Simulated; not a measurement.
## 1 ML Ni on Pt(111), fcc site, 1 substrate layers: parallel and opposed starts

Does 1 ML Ni on Pt(111), fcc site, 1 substrate layers prefer parallel or opposed moments?

Calculated with an electronic-structure code; LDA; plane-wave spin-polarised DFT, collinear, PAW, relaxation of atoms; PAW set soft_1.

## (1) Starting point

The cell holds 2 atoms: 1 Pt and 1 Ni. Its edges and angles: a = 2.773 Å, b = 2.773 Å, c = 16.082 Å, α = 90.0°, β = 90.0°, γ = 120.0°. pseudomorphic film on the measured substrate lattice, hard-sphere layer spacings, unrelaxed, 14 A of vacuum. Vacuum lies along c.

## (2) Coarse relaxation

The atoms that the input leaves free are moved downhill until their forces fall under the threshold; the cell stays fixed.

The input, input.yaml:

```yaml
crystal:
  lattice:
    - [2.773131, 0.0, 0.0]
    - [-1.386566, 2.401602, 0.0]
    - [0.0, 0.0, 16.082169]
  atoms:
    - { symbol: Pt, position: [0.0, 0.0, 0.435265] }
    - { symbol: Ni, position: [0.666667, 0.333333, 0.564735], spin: 1.0 }
magnetization:
  spin_polarized: true
kpoints:
  mp_grid: { grid: [12, 12, 1] }
hamiltonian:
  xc: lda
  pseudopotentials: { kind: paw, paw: { folder: soft_1 }, xc_functional: pbe }
scf:
  occupations: { method: fermi_dirac, width: 0.1 }
  lower_state_search: "off"
relax:
  adjacent_minimum: "off"
  f_tol: 0.05
  max_steps: 40
```

Launch:

```bash
> dft run input.yaml --threads 4 --pin off --max-ram 8192MiB --backend cpu --events-out ev --progress --plain --runs-dir out
```

Numbers of over 12 decimals in the logs are rounded to 6 here.

The log of the run:

```text
Warning: the atoms were moved onto the symmetric positions of the space group found under crystal.symmetry.tolerance 1.0e-5 (fractional; no operation is sought that the atoms, as they stand in a round, miss by more than twice it, and no atom is moved by as much as it), and the run uses the moved positions. Before a round's move an operation carried an atom to 1.39e-6 Å from where it should land, the largest such dist [...]
Engine: dft, x86_64-unknown-linux-gnu
Pseudopotentials: kind: paw
Pseudopotential: Pt, paw, valence charge 18, recommended cutoff 420 eV (normal), soft_1/Pt.paw
Pseudopotential: Ni, paw, valence charge 18, recommended cutoff 420 eV (normal), soft_1/Ni.paw
Functional definition: SPW92
  exchange = slater_x
  correlation = pw_c
Crystal: 2 atoms, lattice volume = 107.107 Å³
Basis set: ecut = 420 eV, 2117 PW (Γ)
Bands: 23, of which v1, the nominal top of the filled ones, is band 18 counted from 1 (17 counted from 0)
Symmetry: 6 space group operations
Space group: P3m1 (ITA 156), of the structure as read, at distance tolerance 4.7e-5 Å
Magnetic group: BNS 156.49 (UNI 1279), of the structure as read, at distance tolerance 4.7e-5 Å
k-points: 19 of 144 (time reversal used)
Non-local potential: Pt, projectors of the file, l = 0: 3, l = 1: 2, l = 2: 2, l = 3: 1
Non-local potential: Ni, projectors of the file, l = 0: 3, l = 1: 2, l = 2: 3, l = 3: 1
PAW form: soft (Blöchl's): semilocal exchange-correlation on the pseudo side does not see the compensation charge
PAW frozen core: Pt, regenerated for the run's functional, and the local potential with it (the file was generated under x = pbe(κ = 0.804, μ = 0.219515), c = pbe(β = 0.066725))
PAW frozen core: Ni, regenerated for the run's functional, and the local potential with it (the file was generated under x = pbe(κ = 0.804, μ = 0.219515), c = pbe(β = 0.066725))
PAW one-centre angular grid: Pt, 590 points (default); XC on 64 Gauss nodes
PAW one-centre angular grid: Ni, 590 points (default); XC on 64 Gauss nodes
Initial density: superposition of atomic densities (neutral atoms: chi_scale 0, normalization atom)
Starting moments: Σ|m| = 1 μB on 1 of 2 sites
Initial wavefunctions: pseudopotential atomic-orbital guess
Functional: x = slater, c = lda
SCF iter   1: F=—  HF=-18021.412123 eV  |F-HF|=—  |Δ(HF+E_count)|=         —  Δρ=1.18e-1 (↑4.93e-2 ↓1.18e-1)  dr2=5.35e1  dr2_m=1.63e0  M=0.104 μB ∫|m|=0.135 μB  β_m=0.30  ethr=3.10e-3  ⟨swp⟩=7.3  Hψ=4461  notcnv=0
preconditioner: auto → LDOS  [metal: Δε(μ)=0.077 eV  Ē_g=7.862 eV  σ=0.100 eV  W_gap=0.19  n_scr=10 (ndim 8)  ℏωp=16.0 eV  f_vac=0.640  D(μ)=2.34/eV (n_scr^D=10)]
spin=Collinear: LDOS preconditioning applied to the charge; magnetization (m = ρ↑ − ρ↓) channel mixes plain (no charge-response kernel on spin).
SCF iter   2: F=—  HF=-18018.218314 eV  |F-HF|=—  |Δ(HF+E_count)|=    3.19e0  Δρ=2.70e-2 (↑2.09e-2 ↓2.70e-2)  dr2=8.74e0  dr2_m=9.53e-2  M=0.609 μB ∫|m|=0.640 μB  β_m=0.30  ethr=3.10e-3  ⟨swp⟩=3.2  Hψ=2162  notcnv=0  defer=3
SCF iter   3: F=—  HF=-18017.621272 eV  |F-HF|=—  |Δ(HF+E_count)|=   5.97e-1  Δρ=1.12e-2 (↑9.46e-3 ↓1.12e-2)  dr2=3.27e-1  dr2_m=4.89e-2  M=0.870 μB ∫|m|=0.899 μB  β_m=1.00  ethr=3.10e-3  ⟨swp⟩=2.1  Hψ=1678  notcnv=0  defer=4
SCF iter   4: F=—  HF=-18017.584334 eV  |F-HF|=—  |Δ(HF+E_count)|=   3.69e-2  Δρ=7.81e-3 (↑5.00e-3 ↓7.81e-3)  dr2=4.44e-2  dr2_m=2.53e-2  M=0.972 μB ∫|m|=1.020 μB  β_m=1.00  ethr=9.09e-4  ⟨swp⟩=2.0  Hψ=1086  notcnv=0  defer=4
SCF iter   5: F=—  HF=-18017.581513 eV  |F-HF|=—  |Δ(HF+E_count)|=   2.82e-3  Δρ=2.31e-3 (↑2.31e-3 ↓2.31e-3)  dr2=1.03e-2  dr2_m=1.41e-3  M=0.987 μB ∫|m|=1.043 μB  β_m=1.00  ethr=1.23e-4  ⟨swp⟩=2.1  Hψ=1462  notcnv=0  defer=4
[...]
Mixer restart at iter 15: flushing history
spin-set hold released at iteration 15 (site moments' squared step at or under half its running peak, from the soft ceiling on): the magnetisation degrees of freedom join the quasi-Newton model from the next iteration; the mixer history was flushed
SCF iter  16: F=—  HF=-18017.607593 eV  |F-HF|=—  |Δ(HF+E_count)|=   1.45e-4  Δρ=3.66e-4 (↑7.17e-5 ↓3.66e-4)  dr2=2.74e-4  dr2_m=3.60e-5  M=1.065 μB ∫|m|=1.147 μB  β_m=0.60  ethr=4.25e-9  ⟨swp⟩=2.2  Hψ=1591  notcnv=0  defer=5
SCF iter  17: F=—  HF=-18017.607748 eV  |F-HF|=—  |Δ(HF+E_count)|=   1.54e-4  Δρ=4.34e-4 (↑7.94e-5 ↓4.34e-4)  dr2=3.72e-4  dr2_m=4.05e-5  M=1.070 μB ∫|m|=1.154 μB  β_m=0.82  ethr=4.25e-9  ⟨swp⟩=3.0  Hψ=1872  notcnv=0  defer=5
SCF iter  18: F=—  HF=-18017.607773 eV  |F-HF|=—  |Δ(HF+E_count)|=   2.60e-5  Δρ=3.68e-4 (↑1.65e-4 ↓3.68e-4)  dr2=2.45e-4  dr2_m=1.46e-5  M=1.068 μB ∫|m|=1.153 μB  β_m=0.58  ethr=4.25e-9  ⟨swp⟩=3.5  Hψ=2100  notcnv=0  defer=5
SCF iter  19: F=—  HF=-18017.607747 eV  |F-HF|=—  |Δ(HF+E_count)|=   2.66e-5  Δρ=1.39e-4 (↑1.39e-4 ↓1.02e-4)  dr2=5.94e-5  dr2_m=4.42e-7  M=1.070 μB ∫|m|=1.154 μB  β_m=0.51  ethr=4.25e-9  ⟨swp⟩=1.8  Hψ=3434  notcnv=0
iter 20 did not close the SCF: its close was put off for the exchange–correlation potential of the local minority spin (scf_convergence_deferred on its scf_iter line)
SCF iter  20: F=-18017.607746 eV  HF=-18017.607752 eV  |F-HF|=6.37e-6  |Δ(HF+E_count)|=   5.21e-6  Δρ=5.55e-5 (↑5.55e-5 ↓3.58e-5)  dr2=9.63e-6  dr2_m=1.47e-7  M=1.069 μB ∫|m|=1.153 μB  β_m=0.57  ethr=4.25e-9  ⟨swp⟩=3.5  Hψ=2188  notcnv=0
iter 21 did not close the SCF: its close was put off for an unfilled level that stood over its bar (scf_convergence_deferred on its scf_iter line)
SCF iter  21: F=-18017.607755 eV  HF=-18017.607755 eV  |F-HF|=3.13e-8  |Δ(HF+E_count)|=   2.44e-6  Δρ=1.12e-5 (↑1.12e-5 ↓7.51e-6)  dr2=2.91e-7  dr2_m=5.59e-8  M=1.069 μB ∫|m|=1.153 μB  β_m=0.49  ethr=4.25e-9  ⟨swp⟩=1.5  Hψ=2386  notcnv=0
SCF iter  22: F=-18017.607755 eV  HF=-18017.607755 eV  |F-HF|=7.13e-9  |Δ(HF+E_count)|=   1.54e-7  Δρ=3.21e-6 (↑1.80e-6 ↓3.21e-6)  dr2=5.12e-9  dr2_m=5.45e-9  M=1.069 μB ∫|m|=1.153 μB  ethr=8.08e-10  ⟨swp⟩=1.0  Hψ=2251  notcnv=0
SCF 1 converged in 22 iterations: F = -18017.607755 eV  dr2 = 5.12e-9
[...]
relax step   1: F+E_penalty+E_count = -18017.60775475 eV  Δ(F+E_penalty+E_count) = +0.000e0 eV  max|allowed force component| = 9.487e-1 eV/Å  Δτ_max = 0.0000 Å  (22 SCF iters, dr2 threshold 6.25e-5 eV, accepted)
[...]
relax step   2: F+E_penalty+E_count = -18017.68764311 eV  Δ(F+E_penalty+E_count) = -7.989e-2 eV  max|allowed force component| = 6.163e-2 eV/Å  Δτ_max = 0.0737 Å  (9 SCF iters, dr2 threshold 5.62e-5 eV, accepted)
[...]
relax step   3: F+E_penalty+E_count = -18017.68788657 eV  Δ(F+E_penalty+E_count) = -2.435e-4 eV  max|allowed force component| = 2.114e-3 eV/Å  Δτ_max = 0.0041 Å  (9 SCF iters, accepted)
SCF converged after 9 iterations
Magnetization: 1.0864 μB (18.5432 up, 17.4568 down)
Absolute magnetization: 1.1644 μB (∫|ρ↑−ρ↓|, with the PAW one-centre terms)
Spin contamination: 0.0262 ħ² per cell (⟨S²⟩ above its minimum at these occupations)
Per-site moments (μB) at R_I (Å): [(0.223247, 1.033335), (0.875888, 1.033335)]
Free energy (F): -18017.687887 eV
Harris-Foulkes:  -18017.687887 eV  (|F-HF|=1.37e-8)
Internal energy: -18017.559112 eV  (E = F + TS)
E sigma→0 (E₀):  -18017.623499 eV
Entropy (-TS):   -0.128775 eV (-64.387 meV/atom)
Fermi energy:    0.908669 eV
--- Per-component energies (eV) ---
  E_band       = -1109.735904
  E_kinetic    = 932.320254
  E_local      = -33044.638623  (includes V_loc(G=0)·N_el)
  E_nonlocal   = 102.483926
  E_hartree    = 16119.891925
  E_xc         = -339.096864
  E_vxc        = -411.230952  (∫ρ·V_xc dr)
  E_paw        = -10800.234577  (= ΣΔE_a)
  E_vpaw       = -928.455180  (= ΣTr[D̂ρ^β])
  E_aug_tail   = 0.001970  (compensation charges beyond the density's cutoff)
  E_ewald      = 9010.814847
  E_core_change = 0.898029  (= ΣΔE_core)
  E_smearing   = -0.128775  (= −TS)
  E_closure    = 0.000000  (closes the sum)
  Σ components = -18017.687887   (vs F -18017.687887, Δ=0.00e0)
--- Forces (eV/Å), atoms counted from 1 ---
  atom   1  Pt     0.00000000    -0.00000000    -0.00208380
  atom   2  Ni     0.00000000    -0.00000000     0.00214511
  max |Σ_I F_I| component: 6.13e-5 eV/Å
--- Relaxed structure (3 steps of the walk, 3 accepted, 0 SCFs on fresh bases) ---
  F+E_penalty+E_count = -18017.68788657 eV   max|allowed force component| = 2.114e-3 eV/Å
  atoms:
    - { symbol: Pt, position: [-1.850372590034581e-17, -1.9541509503468398e-17, 0.440101] }
    - { symbol: Ni, position: [0.666667, 0.333333, 0.559899] }
```

Run time: 6.4 s. Hardware: 4 threads of AMD EPYC 9R14 (Zen 4), shared host; peak memory 0.5 GiB; 20 s of CPU time.

Relaxation path:

| step | energy less that of the first step (eV) | largest force component (eV/Å) |
| --- | --- | --- |
| 1 | 0.0000 | 0.9487 |
| 2 | -0.0799 | 0.0616 |
| 3 | -0.0801 | 0.0021 |

Forces are held to the 6 operations that the run works with; a distortion that breaks them can't arise in this run.

The atoms that moved most (Å):

| atom | dx | dy | dz | length |
| --- | --- | --- | --- | --- |
| Pt1 | 0.000 | 0.000 | 0.078 | 0.078 |
| Ni2 | 0.000 | 0.000 | -0.078 | 0.078 |

The relaxed structure:

```xyz
2
Lattice="2.7731 0.0000 0.0000 -1.3866 2.4016 0.0000 0.0000 0.0000 16.0822" Properties=species:S:1:pos:R:3
Pt    0.0000    0.0000    7.0778
Ni    1.3866    0.8005    9.0044
```

The relaxation ends 40 meV an atom lower, with a largest force component of 0.0021 eV/Å.

## (3) Relaxing the structure

The relaxation goes on from the geometry reached so far.

input.yaml, the sections that differ from step 2:

```yaml
crystal:
  lattice:
    - [2.77313106, 2.9e-07, 0.0]
    - [-1.38656578, 2.4016018, 0.0]
    - [0.0, 0.0, 16.082169]
  atoms:
    - { symbol: Pt, position: [0.0, 0.0, 0.44010065] }
    - { symbol: Ni, position: [0.66666667, 0.33333333, 0.55989935], spin: 1.0 }
kpoints:
  mp_grid: { grid: [18, 18, 1] }
relax:
  adjacent_minimum: "off"
  f_tol: 0.01
  max_steps: 60
# magnetization, hamiltonian, scf: as in step 2
```

The log of the run:

```text
[...]
Crystal: 2 atoms, lattice volume = 107.107 Å³
Basis set: ecut = 420 eV, 2117 PW (Γ)
Bands: 23, of which v1, the nominal top of the filled ones, is band 18 counted from 1 (17 counted from 0)
Symmetry: 6 space group operations
[...]
k-points: 37 of 324 (time reversal used)
[...]
Starting moments: Σ|m| = 1 μB on 1 of 2 sites
[...]
SCF iter   1: F=—  HF=-18021.467729 eV  |F-HF|=—  |Δ(HF+E_count)|=         —  Δρ=1.17e-1 (↑4.82e-2 ↓1.17e-1)  dr2=4.88e1  dr2_m=1.60e0  M=0.135 μB ∫|m|=0.166 μB  β_m=0.30  ethr=3.10e-3  ⟨swp⟩=7.5  Hψ=8976  notcnv=0
[...]
SCF iter   7: F=—  HF=-18017.663334 eV  |F-HF|=—  |Δ(HF+E_count)|=   1.56e-2  Δρ=2.14e-3 (↑2.14e-3 ↓1.09e-3)  dr2=2.99e-3  dr2_m=2.36e-3  M=1.071 μB ∫|m|=1.123 μB  β_m=0.30  ethr=5.43e-4  ⟨swp⟩=2.0  Hψ=1862  notcnv=0  defer=6
[...]
spin-set hold released at iteration 7 (site moments contracting): the magnetisation degrees of freedom join the quasi-Newton model from the next iteration; the mixer history was flushed
SCF iter   8: F=—  HF=-18017.674598 eV  |F-HF|=—  |Δ(HF+E_count)|=   1.13e-2  Δρ=1.06e-3 (↑1.06e-3 ↓6.18e-4)  dr2=4.41e-3  dr2_m=2.23e-4  M=1.088 μB ∫|m|=1.143 μB  β_m=0.65  ethr=8.29e-6  ⟨swp⟩=2.0  Hψ=2761  notcnv=0  defer=6
[...]
SCF iter  17: F=-18017.687745 eV  HF=-18017.687745 eV  |F-HF|=2.87e-10  |Δ(HF+E_count)|=   2.18e-9  Δρ=8.63e-7 (↑6.05e-7 ↓8.63e-7)  dr2=2.24e-9  dr2_m=2.99e-10  M=1.136 μB ∫|m|=1.213 μB  ethr=4.07e-10  ⟨swp⟩=2.0  Hψ=4774  notcnv=0
SCF 1 converged in 17 iterations: F = -18017.687745 eV  dr2 = 2.24e-9
[...]
relax step   1: F+E_penalty+E_count = -18017.68774458 eV  Δ(F+E_penalty+E_count) = +0.000e0 eV  max|allowed force component| = 1.664e-2 eV/Å  Δτ_max = 0.0000 Å  (17 SCF iters, dr2 threshold 2.50e-6 eV, accepted)
[...]
SCF 2 converged in 5 iterations: F = -18017.687761 eV  dr2 = 6.61e-8
relax step   2: F+E_penalty+E_count = -18017.68776082 eV  Δ(F+E_penalty+E_count) = -1.624e-5 eV  max|allowed force component| = 4.758e-3 eV/Å  Δτ_max = 0.0008 Å  (5 SCF iters, accepted)
SCF converged after 5 iterations
Magnetization: 1.1366 μB (18.5683 up, 17.4317 down)
Absolute magnetization: 1.2137 μB (∫|ρ↑−ρ↓|, with the PAW one-centre terms)
[...]
Per-site moments (μB) at R_I (Å): [(0.259095, 1.032853), (0.886914, 1.032853)]
Free energy (F): -18017.687761 eV
[...]
Internal energy: -18017.554306 eV  (E = F + TS)
E sigma→0 (E₀):  -18017.621034 eV
Entropy (-TS):   -0.133454 eV (-66.727 meV/atom)
Fermi energy:    0.899663 eV
[...]
--- Forces (eV/Å), atoms counted from 1 ---
  atom   1  Pt    -0.00000000    -0.00000000     0.00481957
  atom   2  Ni    -0.00000000    -0.00000000    -0.00469629
  max |Σ_I F_I| component: 1.23e-4 eV/Å
--- Relaxed structure (2 steps of the walk, 2 accepted, 0 SCFs on fresh bases) ---
  F+E_penalty+E_count = -18017.68776082 eV   max|allowed force component| = 4.758e-3 eV/Å
  atoms:
[...]
- { symbol: Ni, position: [0.666667, 0.333333, 0.559852] }
```

It took 6.1 s on 4 threads; peak memory 0.58 GiB; 22 s of CPU time.

No atom moved by 0.005 Å in the relaxation.

## (4) Run 1 (ferro +)

The first start has every moment pointing the same way.

input.yaml, the sections that differ from step 3:

```yaml
crystal:
  lattice:
    - [2.77313106, 2.9e-07, 0.0]
    - [-1.38656578, 2.4016018, 0.0]
    - [0.0, 0.0, 16.082169]
  atoms:
    - { symbol: Pt, position: [0.0, 0.0, 0.44014785] }
    - { symbol: Ni, position: [0.66666667, 0.33333333, 0.55985215], spin: 1.0 }
scf:
  occupations: { method: fermi_dirac, width: 0.1 }
checkpoint:
  write: ground.run
  compress: false
  write_wavefunctions: false
  write_every: 100000
# magnetization, kpoints, hamiltonian: as in step 3
# relax: removed
```

The log of the run:

```text
[...]
Crystal: 2 atoms, lattice volume = 107.107 Å³
Basis set: ecut = 420 eV, 2117 PW (Γ)
Bands: 23, of which v1, the nominal top of the filled ones, is band 18 counted from 1 (17 counted from 0)
Symmetry: 6 space group operations
[...]
k-points: 37 of 324 (time reversal used)
[...]
Starting moments: Σ|m| = 1 μB on 1 of 2 sites
[...]
SCF iter   1: F=—  HF=-18016.845625 eV  |F-HF|=—  |Δ(HF+E_count)|=         —  Δρ=4.46e-2 (↑2.54e-2 ↓4.46e-2)  dr2=1.12e1  dr2_m=2.00e-1  M=0.774 μB ∫|m|=0.802 μB  β_m=0.30  ethr=3.10e-3  ⟨swp⟩=7.5  Hψ=8997  notcnv=0
[...]
SCF iter  17: F=-18017.687761 eV  HF=-18017.687761 eV  |F-HF|=3.64e-12  |Δ(HF+E_count)|=  1.13e-10  Δρ=3.89e-8 (↑3.89e-8 ↓2.92e-8)  dr2=1.98e-12  dr2_m=1.01e-12  M=1.137 μB ∫|m|=1.214 μB  ethr=1.37e-12  ⟨swp⟩=1.0  Hψ=3709  notcnv=0
SCF 1 converged in 17 iterations: F = -18017.687761 eV  dr2 = 1.98e-12
[...]
SCF converged after 17 iterations
an eigenvalue changed by more than its tolerance at an iteration that met the thresholds in force, so the SCF went on 4 times, its first undamped step at iteration 14: the last check found none over its tolerance
Magnetization: 1.1366 μB (18.5683 up, 17.4317 down)
Absolute magnetization: 1.2138 μB (∫|ρ↑−ρ↓|, with the PAW one-centre terms)
[...]
Per-site moments (μB) at R_I (Å): [(0.259109, 1.032853), (0.886961, 1.032853)]
Free energy (F): -18017.687761 eV
[...]
Internal energy: -18017.554307 eV  (E = F + TS)
E sigma→0 (E₀):  -18017.621034 eV
Entropy (-TS):   -0.133454 eV (-66.727 meV/atom)
Fermi energy:    0.899644 eV
[...]
```

The job ended after 6.2 s (4 threads; peak memory 0.57 GiB; 20 s of CPU time).

Reading the cycles: dr2 is the Hartree energy of the density residual (eV), the measure of convergence; HF is the Harris–Foulkes estimate of the energy, which meets the free energy F at convergence.

Site moment by atom:

| atom | site moment (μB) |
| --- | --- |
| Pt1 | 0.259 |
| Ni2 | 0.887 |

The run ends ferromagnetic, with moments up to 0.887 μB.

[end of part 1 of 2]

[Logs and program files are shortened in this print: banners, set-up blocks, solver, clock and traceback lines can be left out without a mark of their own.]

[Logs are printed without paths, hosts, clocks, repeated set-up lines and the standing remarks that a program may print on its own settings, such as how far it seeks lower states.]

[Hosts, paths, dates, database ids (printed as entryN), source tags and the programs' standing remarks are cut or masked in the printed files.]

[Where a cell is said to come from a database of computed structures, the database is the Materials Project.]
